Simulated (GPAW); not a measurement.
**Collinear magnetic orders of free-standing square Fe monolayer, spacing 2.394 A with GPAW**

Aim: find out whether free-standing square Fe monolayer, spacing 2.394 A carries moments, and which collinear order costs least.

Program: GPAW 26.7.0. Level of theory: PBE; plane waves with GPAW's PAW setups, scalar-relativistic. Results are calculated unless marked as measured.

## (1) Set-up

The cell holds 1 atom: 1 Fe. Its edges and angles: a = 2.394 Å, b = 2.394 Å, c = 14.000 Å, α = 90.0°, β = 90.0°, γ = 90.0°. model lattice. Vacuum lies along c.

Structure file:

```cif
data_structure
_symmetry_space_group_name_H-M 'P 1'
_symmetry_Int_Tables_number 1
_cell_length_a 2.3940
_cell_length_b 2.3940
_cell_length_c 14.0000
_cell_angle_alpha 90.000
_cell_angle_beta 90.000
_cell_angle_gamma 90.000
_cell_volume 80.24
loop_
_atom_site_label
_atom_site_type_symbol
_atom_site_fract_x
_atom_site_fract_y
_atom_site_fract_z
_atom_site_occupancy
Fe1 Fe 0.00000 0.00000 0.50000 1
```

## (2) Order 1, typed as ferro +

The parallel start comes first: it fits the smallest cell, keeps the most symmetry and shows whether parallel moments form.

Contents of order1.py:

```python
import json
import numpy as np
from ase import Atoms
from ase.parallel import paropen, parprint
from gpaw import GPAW

atoms = Atoms(['Fe'],
    cell=[[2.394, 0.0, 0.0],
         [0.0, 2.394, 0.0],
         [0.0, 0.0, 14.0]],
    scaled_positions=[[0.0, 0.0, 0.5]],
    pbc=True,
    magmoms=[2.8])
atoms.calc = GPAW(mode={'name': 'pw', 'ecut': 550},
    xc='PBE',
    kpts={'size': (12, 12, 1), 'gamma': True},
    occupations={'name': 'methfessel-paxton', 'width': 0.1},
    convergence={'density': 1e-05, 'energy': 1e-05},
    maxiter=200,
    symmetry={'tolerance': 1e-4},
    txt='order1.txt')
e = atoms.get_potential_energy(force_consistent=True)
res = {'free_energy': e, 'energy_sigma0': atoms.get_potential_energy(), 'fermi_energy': atoms.calc.get_fermi_level()}
res['moments'] = atoms.get_magnetic_moments().tolist()
res['total'] = atoms.get_magnetic_moment()
parprint('site moments (muB):', np.round(res['moments'], 3))
parprint(f"total moment: {res['total']:.3f} muB")
parprint(f'free energy: {e:.6f} eV')
atoms.calc.write('order1.gpw')
with paropen('results.json', 'w') as f:
    json.dump(res, f)
```

Run with:

```console
> OMP_NUM_THREADS=1 python3 order1.py > order1.log
```

Numbers of over 12 decimals in the logs are rounded to 6 here.

The program printed:

```text
site moments (muB): [2.739]
total moment: 2.838 muB
free energy: -7.151126 eV

--- order1.txt ---
Input parameters:
  mode=PW(ecut=550),
  convergence={'density': 1e-05, 'energy': 1e-05},
  kpts=MonkhorstPack(size=(12, 12, 1), gamma=True),
  maxiter=200,
  occupations=Occupations(name='methfessel-paxton', width=0.1),
  symmetry=Symmetry(tolerance=0.0001),
  xc=XC(name='PBE')

Diagonalizing LCAO Hamiltonian
Converting LCAO to pw mode
  .-----.
 *|     |
 ||     |
 ||     |
 ||     |
 ||     |
 ||     |
 ||     |
 ||     |
 Fe     |
 ||     |
 ||     |
 ||     |
 ||     |
 ||     |
 ||     |
 ||     |
 |.-----.
 *-----*

Atoms  # Å, Bohr magnetons
|   | symbol |        x |        y |        z |    initial magnetic moments |
|---|--------|----------|----------|----------|-----------------------------|
| 0 |     Fe | 0.000000 | 0.000000 | 7.000000 | ( 0.0000,  0.0000,  2.8000) |

Unit cell  # Å
| periodic |        x |        y |         z |   lengths |    angles |
|----------|----------|----------|-----------|-----------|-----------|
|      yes | 2.394000 | 0.000000 |  0.000000 |  2.394000 | 90.000000 |
|      yes | 0.000000 | 2.394000 |  0.000000 |  2.394000 | 90.000000 |
|      yes | 0.000000 | 0.000000 | 14.000000 | 14.000000 | 90.000000 |

Number of symmetries: 16

BZ-sampling:
  Number of BZ points: 144
  Number of IBZ points: 28

  Monkhorst-Pack size: [12, 12, 1]
  Monkhorst-Pack shift: [0.041667, 0.041667, 0.0]

K-points  # in reciprocal-cell coordinates
|     |                                coordinates |     weight |
|-----|--------------------------------------------|------------|
|   0 | ( -0.00000000,  -0.00000000,   0.00000000) | 0.00694444 |
|   1 | (  0.08333333,  -0.00000000,   0.00000000) | 0.02777778 |
|   2 | (  0.08333333,   0.08333333,   0.00000000) | 0.02777778 |
|   3 | (  0.16666667,  -0.00000000,   0.00000000) | 0.02777778 |
|   4 | (  0.16666667,   0.08333333,   0.00000000) | 0.05555556 |
|   5 | (  0.16666667,   0.16666667,   0.00000000) | 0.02777778 |
|   6 | (  0.25000000,  -0.00000000,   0.00000000) | 0.02777778 |
|   7 | (  0.25000000,   0.08333333,   0.00000000) | 0.05555556 |
|   8 | (  0.25000000,   0.16666667,   0.00000000) | 0.05555556 |
|   9 | (  0.25000000,   0.25000000,   0.00000000) | 0.02777778 |
| ... |                                            |            |
|  27 | (  0.50000000,   0.50000000,   0.00000000) | 0.00694444 |

Plane wave coefficients: 2417
Cutoff: 550.0 eV

Spin-components: 2 (collinear spins)
Bands:           9
Projectors:      6
Spin-degeneracy: 1
Datatype:        complex128

Parallelization:
  kpt:    1
  domain: 1
  band:   1

Density:
  Valence electrons: 8.0
  Components: 2
  Grid points: [14 14 80]
  Charge: 0.0  # |e|

Potential:
  Grid points: [14 14 80]

species:
  Fe:
    name:    Iron
    Z:       26.0
    valence: 8
    core:    18
    charge:  0.0  # [|e|]
    compensation charges:
      type: gauss
      rc: 0.33  # [Å]
      lmax: 2
    cutoffs:
      filter: 2.06  # [Å]
      core: 2.67  # [Å]
    projectors
    | kind |    occ | energy [eV] | rcut [Å] |
    |------|--------|-------------|----------|
    |   4s |  2.000 |      -5.291 |    1.164 |
    |   4p |  0.000 |      -1.326 |    1.058 |
    |   3d |  6.000 |      -7.505 |    1.058 |
    |    s |        |      21.920 |    1.164 |
    |    p |        |      25.885 |    1.058 |
    |    d |        |      19.706 |    1.058 |

    Using partial waves for Fe as LCAO basis

Reference energy: -34619.454600  # eV

eigensolver:
  PPCG
  Converge bands: occupied
  niter=2

density mixing:
  MSR1-Mixer
  Pratt-step length: 0.05
  Maximum mixing coefficient: 0.75
  Old densities: 10
  SVD Regularization: 0.005
  Good broyden scale: 1.0
  Trust region scale: 1.0
  Backstep threshold: 4.0
  History deletion threshold: 6.0
  Fourier metric: weight=20.0, sigma=0.015

occupation numbers:
  Methfessel-Paxton:
    width: 0.1000  # eV
    order: 0

poisson solver:
  ecut: 4400.0  # eV

xc functional:
  name: PBE with 2 nearest neighbor stencil

convergence criteria:
- Maximum integral of absolute [dens]ity change: 1e-05 electrons / valence electron
- Maximum [total energy] change in last 3 cyles: 1e-05 eV / valence electron
- Maximum integral of absolute [eigenst]ate change: 4e-08 eV^2 / valence electron
maximum number of iterations: 200

SCF iterations
|iter     |      energy | eigst |  dens |  magmom |
|---------|-------------|-------|-------|---------|
|iter:   1|       0s |   -7.405554 | +0.19 |       |  +2.8049|
|iter:   2|       1s |   -7.296569 | -1.42 | -0.74 |  +2.8117|
|iter:   3|       3s |   -7.096973 | -1.17 | -0.79 |  +2.8796|
|iter:   4|       4s |   -7.123065 | -2.03 | -1.22 |  +2.8991|
|iter:   5|       5s |   -7.139753 | -2.54 | -1.48 |  +2.8875|
|iter:   6|       6s |   -7.148738 | -2.47 | -1.76 |  +2.8363|
|iter:   7|       7s |   -7.148560 | -3.45 | -2.34 |  +2.8443|
|iter:   8|       8s |   -7.148720 | -4.25 | -2.69 |  +2.8374|
|iter:   9|       9s |   -7.148717 | -5.17 | -3.22 |  +2.8379|
|iter:  10|      10s |   -7.148716c| -5.92 | -3.70 |  +2.8379|
|iter:  11|      11s |   -7.148716c| -6.64 | -4.35 |  +2.8379|
|iter:  12|      12s |   -7.148716c| -7.34 | -4.68 |  +2.8379|
|iter:  13|      12s |   -7.148716c| -7.89c| -5.52c|  +2.8379|

Converged in 13 steps
Energy contributions relative to reference atoms: (reference = -34619.454600)

Energy contributions:
  Kinetic:          11.884852
  Coulomb:          -9.822578
  Zero:              0.000563
  External:          0.000000
  Xc:               -9.209143
  Entropy:          -0.004820
  Spinorbit:         0.000000
  ----------------------------
  Free energy:      -7.151126
  Extrapolated:     -7.148716

dipole moment: (-5.803590, -5.803590, -0.000069)  # |e|*Ang

Total magnetic moment: (0.000000, 0.000000, 2.837900)

Local magnetic moments
|        x |        y |        z |
|----------|----------|----------|
| 0.000000 | 0.000000 | 2.739169 |  # Fe   0

Fermi level: -2.261
Eigenvalues  # (at kpt = [-0.000, -0.000, 0.000])
| band index |      eig [eV] | occ [0-1] |      eig [eV] | occ [0-1] |
|------------|---------------|-----------|---------------|-----------|
|          0 |        -7.915 |     1.000 |        -7.359 |     1.000 |
|          1 |        -5.857 |     1.000 |        -3.998 |     1.000 |
|          2 |        -5.173 |     1.000 |        -2.433 |     0.992 |
|          3 |        -3.376 |     1.000 |        -1.847 |     0.000 |
|          4 |        -3.376 |     1.000 |        -0.598 |     0.000 |
|          5 |        -2.784 |     1.000 |        -0.598 |     0.000 |
|          6 |        -2.163 |     0.082 |         0.482 |     0.000 |
|          7 |         1.748 |     0.000 |         1.811 |     0.000 |
|          8 |         2.793 |     0.000 |         2.736 |     0.000 |

No gap
No difference between direct/indirect transitions
```

Elapsed: 15 s, on 1 MPI rank of Arm Neoverse V2, shared host; peak memory 0.19 GiB.

Read from the output:

```
magnetization  : 2.838 μB
final state    : ferromagnetic
largest moment : 2.739 μB
```

After 13 cycles the largest moment stands at 2.74 μB.

## (3) Start 2: antiferro q=(1/2,1/2,0) +-

Reversing part of the moments tests the sign of the couplings between them.

This order needs a doubled cell of 2 atoms. Its mesh is chosen so that both cells sample the same points.

Contents of order2.py:

```python
import json
import numpy as np
from ase import Atoms
from ase.parallel import paropen, parprint
from gpaw import GPAW

atoms = Atoms(['Fe', 'Fe'],
    cell=[[4.788, 0.0, 0.0],
         [2.394, 2.394, 0.0],
         [0.0, 0.0, 14.0]],
    scaled_positions=[[0.0, 0.0, 0.5],
         [0.5, 0.0, 0.5]],
    pbc=True,
    magmoms=[2.8, -2.8])
atoms.calc = GPAW(mode={'name': 'pw', 'ecut': 550},
    xc='PBE',
    kpts={'size': (6, 12, 1), 'gamma': True},
    occupations={'name': 'methfessel-paxton', 'width': 0.1},
    convergence={'density': 1e-05, 'energy': 1e-05},
    maxiter=200,
    symmetry={'tolerance': 1e-4},
    txt='order2.txt')
e = atoms.get_potential_energy(force_consistent=True)
res = {'free_energy': e, 'energy_sigma0': atoms.get_potential_energy(), 'fermi_energy': atoms.calc.get_fermi_level()}
res['moments'] = atoms.get_magnetic_moments().tolist()
res['total'] = atoms.get_magnetic_moment()
parprint('site moments (muB):', np.round(res['moments'], 3))
parprint(f"total moment: {res['total']:.3f} muB")
parprint(f'free energy: {e:.6f} eV')
atoms.calc.write('order2.gpw')
with paropen('results.json', 'w') as f:
    json.dump(res, f)
```

Run with:

```console
> OMP_NUM_THREADS=1 python3 order2.py > order2.log
```

The program printed:

```text
UserWarning: Initial realspace grid (27,20,80) inconsistent with symmetries.
UserWarning: Using symmetrized grid: (27,27,80).

site moments (muB): [ 2.402 -2.402]
total moment: -0.000 muB
free energy: -13.687027 eV

--- order2.txt ---
Input parameters:
  mode=PW(ecut=550),
  convergence={'density': 1e-05, 'energy': 1e-05},
  kpts=MonkhorstPack(size=(6, 12, 1), gamma=True),
  maxiter=200,
  occupations=Occupations(name='methfessel-paxton', width=0.1),
  symmetry=Symmetry(tolerance=0.0001),
  xc=XC(name='PBE')

Diagonalizing LCAO Hamiltonian
Converting LCAO to pw mode

       Fe    Fe

Atoms  # Å, Bohr magnetons
|   | symbol |        x |        y |        z |    initial magnetic moments |
|---|--------|----------|----------|----------|-----------------------------|
| 0 |     Fe | 0.000000 | 0.000000 | 7.000000 | ( 0.0000,  0.0000,  2.8000) |
| 1 |     Fe | 2.394000 | 0.000000 | 7.000000 | ( 0.0000,  0.0000, -2.8000) |

Unit cell  # Å
| periodic |        x |        y |         z |   lengths |    angles |
|----------|----------|----------|-----------|-----------|-----------|
|      yes | 4.788000 | 0.000000 |  0.000000 |  4.788000 | 90.000000 |
|      yes | 2.394000 | 2.394000 |  0.000000 |  3.385627 | 90.000000 |
|      yes | 0.000000 | 0.000000 | 14.000000 | 14.000000 | 45.000000 |

Number of symmetries: 8

BZ-sampling:
  Number of BZ points: 72
  Number of IBZ points: 25

  Monkhorst-Pack size: [6, 12, 1]
  Monkhorst-Pack shift: [0.083333, 0.041667, 0.0]

Plane wave coefficients: 4773
Cutoff: 550.0 eV

Spin-components: 2 (collinear spins)
Bands:           14
Projectors:      12
Spin-degeneracy: 1
Datatype:        complex128

Parallelization:
  kpt:    1
  domain: 1
  band:   1

Density:
  Valence electrons: 16.0
  Components: 2
  Grid points: [27 27 80]
  Charge: 0.0  # |e|

Potential:
  Grid points: [27 27 80]

[... setups left out ...]
Reference energy: -69238.909200  # eV

eigensolver:
  PPCG
  Converge bands: occupied
  niter=2

density mixing:
  MSR1-Mixer
  Pratt-step length: 0.05
  Maximum mixing coefficient: 0.75
  Old densities: 10
  SVD Regularization: 0.005
  Good broyden scale: 1.0
  Trust region scale: 1.0
  Backstep threshold: 4.0
  History deletion threshold: 6.0
  Fourier metric: weight=20.0, sigma=0.015

occupation numbers:
  Methfessel-Paxton:
    width: 0.1000  # eV
    order: 0

poisson solver:
  ecut: 4400.0  # eV

xc functional:
  name: PBE with 2 nearest neighbor stencil

convergence criteria:
- Maximum integral of absolute [dens]ity change: 1e-05 electrons / valence electron
- Maximum [total energy] change in last 3 cyles: 1e-05 eV / valence electron
- Maximum integral of absolute [eigenst]ate change: 4e-08 eV^2 / valence electron
maximum number of iterations: 200

SCF iterations
|iter     |      energy | eigst |  dens |  magmom |
|---------|-------------|-------|-------|---------|
|iter:   1|       0s |  -13.930854 | +0.17 |       |  -0.0000|
|iter:   2|       7s |  -13.779990 | -1.52 | -0.77 |  -0.0000|
|iter:   3|      13s |  -13.524600 | -1.17 | -0.83 |  -0.0000|
|iter:   4|      20s |  -13.598847 | -1.88 | -1.22 |  +0.0003|
|iter:   5|      26s |  -13.629197 | -2.45 | -1.48 |  -0.0032|
|iter:   6|      33s |  -13.673315 | -2.47 | -1.61 |  +0.0156|
|iter:   7|      39s |  -13.655780 | -2.52 | -1.18 |  +0.0025|
|iter:   8|      46s |  -13.664491 | -3.08 | -2.00 |  +0.0049|
|iter:   9|      52s |  -13.666285 | -3.60 | -2.32 |  +0.0042|
|iter:  10|      59s |  -13.666752 | -4.14 | -2.63 |  +0.0036|
|iter:  11|      65s |  -13.666770 | -5.01 | -2.97 |  +0.0032|
|iter:  12|      72s |  -13.666767c| -5.55 | -3.37 |  +0.0025|
|iter:  13|      78s |  -13.666770c| -6.73 | -3.82 |  +0.0023|
|iter:  14|      85s |  -13.666772c| -7.43c| -4.09 |  +0.0020|
|iter:  15|      91s |  -13.666770c| -7.81c| -4.20 |  +0.0018|
|iter:  16|      97s |  -13.666767c| -7.64c| -4.19 |  +0.0012|
|iter:  17|     102s |  -13.666767c| -7.71c| -4.40 |  +0.0006|
|iter:  18|     108s |  -13.666768c| -7.06 | -4.47 |  -0.0001|
|iter:  19|     115s |  -13.666768c| -7.46c| -3.58 |  -0.0000|
|iter:  20|     118s |  -13.666769c| -8.77c| -5.08c|  -0.0001|

Converged in 20 steps
Energy contributions relative to reference atoms: (reference = -69238.909200)

Energy contributions:
  Kinetic:          15.673462
  Coulomb:         -13.031845
  Zero:              0.019651
  External:          0.000000
  Xc:              -16.307779
  Entropy:          -0.040516
  Spinorbit:         0.000000
  ----------------------------
  Free energy:     -13.687027
  Extrapolated:    -13.666769

dipole moment: (-23.342975, -11.671476, -0.000138)  # |e|*Ang

Total magnetic moment: (0.000000, 0.000000, -0.000052)

Local magnetic moments
|        x |        y |         z |
|----------|----------|-----------|
| 0.000000 | 0.000000 |  2.401881 |  # Fe   0
| 0.000000 | 0.000000 | -2.401910 |  # Fe   1

Fermi level: -2.193
Eigenvalues  # (at kpt = [0.000, -0.000, 0.000])
| band index |      eig [eV] | occ [0-1] |      eig [eV] | occ [0-1] |
|------------|---------------|-----------|---------------|-----------|
|          0 |        -7.912 |     1.000 |        -7.912 |     1.000 |
|          1 |        -6.259 |     1.000 |        -6.259 |     1.000 |
|          2 |        -5.610 |     1.000 |        -5.610 |     1.000 |
|          3 |        -5.077 |     1.000 |        -5.077 |     1.000 |
|          4 |        -4.648 |     1.000 |        -4.648 |     1.000 |
|          5 |        -4.648 |     1.000 |        -4.648 |     1.000 |
|          6 |        -2.106 |     0.109 |        -2.106 |     0.109 |
|          7 |        -1.982 |     0.001 |        -1.982 |     0.001 |
|          8 |        -1.982 |     0.001 |        -1.982 |     0.001 |
|          9 |        -1.691 |     0.000 |        -1.691 |     0.000 |
|         10 |        -1.452 |     0.000 |        -1.453 |     0.000 |
|         11 |        -0.794 |     0.000 |        -0.794 |     0.000 |
|         12 |         1.802 |     0.000 |         1.802 |     0.000 |
|         13 |         2.772 |     0.000 |         2.772 |     0.000 |

No gap
No difference between direct/indirect transitions
```

It took 2.1 min on 1 MPI rank; peak memory 0.34 GiB.

This step gave:

| Item | Value |
| --- | --- |
| magnetization | 0 μB |
| final state | antiferromagnetic |
| largest moment | 2.402 μB |

It lies 308 meV a seeded atom over the first start, and its largest moment is 2.40 μB against 2.74 μB.

## (4) Run 3 (antiferro q=(0,1/2,0) +-)

Another pattern of signs weighs the neighbour shells otherwise.

The cell is doubled to 2 atoms to hold this order. Its mesh is chosen so that both cells sample the same points.

order3.py is the script of step 3 with these lines changed:

```diff
@@ -7,7 +7,7 @@
 atoms = Atoms(['Fe', 'Fe'],
-    cell=[[4.788, 0.0, 0.0],
-         [2.394, 2.394, 0.0],
+    cell=[[2.394, 0.0, 0.0],
+         [0.0, 4.788, 0.0],
          [0.0, 0.0, 14.0]],
     scaled_positions=[[0.0, 0.0, 0.5],
-         [0.5, 0.0, 0.5]],
+         [0.0, 0.5, 0.5]],
     pbc=True,
@@ -16,3 +16,3 @@
     xc='PBE',
-    kpts={'size': (6, 12, 1), 'gamma': True},
+    kpts={'size': (12, 6, 1), 'gamma': True},
     occupations={'name': 'methfessel-paxton', 'width': 0.1},
@@ -21,3 +21,3 @@
     symmetry={'tolerance': 1e-4},
-    txt='order2.txt')
+    txt='order3.txt')
 e = atoms.get_potential_energy(force_consistent=True)
@@ -29,3 +29,3 @@
 parprint(f'free energy: {e:.6f} eV')
-atoms.calc.write('order2.gpw')
+atoms.calc.write('order3.gpw')
 with paropen('results.json', 'w') as f:
```

Run with:

```console
> OMP_NUM_THREADS=1 python3 order3.py > order3.log
```

The program printed:

```text
site moments (muB): [ 2.553 -2.553]
total moment: -0.000 muB
free energy: -13.990317 eV

--- order3.txt ---
Input parameters:
  mode=PW(ecut=550),
  convergence={'density': 1e-05, 'energy': 1e-05},
  kpts=MonkhorstPack(size=(12, 6, 1), gamma=True),
  maxiter=200,
  occupations=Occupations(name='methfessel-paxton', width=0.1),
  symmetry=Symmetry(tolerance=0.0001),
  xc=XC(name='PBE')

Diagonalizing LCAO Hamiltonian
[...]
|          3 |        -5.121 |     1.000 |        -5.121 |     1.000 |
|          4 |        -4.056 |     1.000 |        -4.056 |     1.000 |
[...]
|         10 |        -1.227 |     0.000 |        -1.227 |     0.000 |
|         11 |        -0.825 |     0.000 |        -0.825 |     0.000 |
|         12 |        -0.391 |     0.000 |        -0.391 |     0.000 |
|         13 |         1.779 |     0.000 |         1.779 |     0.000 |

No gap
No difference between direct/indirect transitions


[key lines of the parts left out:]
Free energy:     -13.990317
Converged in 16 steps
dipole moment: (-11.642539, -11.642562, -0.000138)  # |e|*Ang
Fermi level: -2.094
```

It took 61 s on 1 MPI rank; peak memory 0.28 GiB.

Spin moment in the augmentation sphere by atom:

| atom | spin moment in the augmentation sphere (μB) |
| --- | --- |
| Fe1 | 2.55 |
| Fe2 | -2.55 |

Read from the output:

```
magnetization : 0 μB
final state   : antiferromagnetic
```

It lies 156 meV a seeded atom over the first start, and its largest moment is 2.55 μB against 2.74 μB.

(Continued in part 2 of 2.)

[Logs and program files are shortened in this print: banners, set-up blocks, solver, clock and traceback lines can be left out without a mark of their own.]

[Logs are printed without paths, hosts, clocks, repeated set-up lines and the standing remarks that a program may print on its own settings, such as how far it seeks lower states.]

[Hosts, paths, dates, database ids (printed as entryN), source tags and the programs' standing remarks are cut or masked in the printed files.]

[Where a cell is said to come from a database of computed structures, the database is the Materials Project.]
